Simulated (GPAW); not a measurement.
## Ballistic transport through an Al chain with one Si atom in line, from relaxation to T(E)

The cell holds 15 atoms: 14 Al and 1 Si. Cell: a = 9.000 Å, b = 9.000 Å, c = 35.748 Å, α = 90.0°, β = 90.0°, γ = 90.0°. Regions: left lead, 7 atoms (7 Al); channel, 1 atom (1 Si); right lead, 7 atoms (7 Al). Vacuum lies along a and b. The structure is stacked along c, and the current runs across the ab planes.

* method: GPAW LCAO, PAW setups; Landauer transmission from Green's functions with principal layers (ASE), zero bias (and 2 further levels or steps)
* program: GPAW 26.7.0
* settings of one run: DZP basis, PBE, grid spacing 0.2 Å, smearing width 0.1 eV, energies (-2, 2, 0.025) eV, broadening 0.0001 eV, 1×1×2 SCF mesh, 12 k-points along the leads, period 9.6 Å, temperature 300 K, bias (0.1, 0.2, 0.5, 1, 1.5, 2) V
* cost: 7 runs, 7.4 min in all on 1 thread of Arm Neoverse V1, shared host (the runs of this entry)
* notes: The leads kept an estimated spacing and the cell its length, so the junction may be under some tension or compression. The geometry comes from the orbital basis, which tends to overbind, and kept the symmetry of the start, so a structure of lower symmetry may lie lower. The currents use the zero-bias T(E) throughout, which holds only while the bias is small against the distance to the nearest feature.
* conductance: 1.49 G₀
* transmission at the Fermi level, mean of the spins: 1.50
* thermopower: -1.59 μV/K
* open channels of the lead there: 2

In the dzp basis the junction conducts 1.49 G₀ at 300 K, with T = 1.50 a spin at the Fermi level; the sz basis reaches that conductance within 10 %. Relaxation moved atoms by up to 0.033 Å and took the conductance from 1.59 to 1.49 G₀, as a ratio a larger change than the step from dzp to the minimal basis.

[Hosts, paths, dates, database ids (printed as entryN), source tags and the programs' standing remarks are cut or masked in the printed files.]
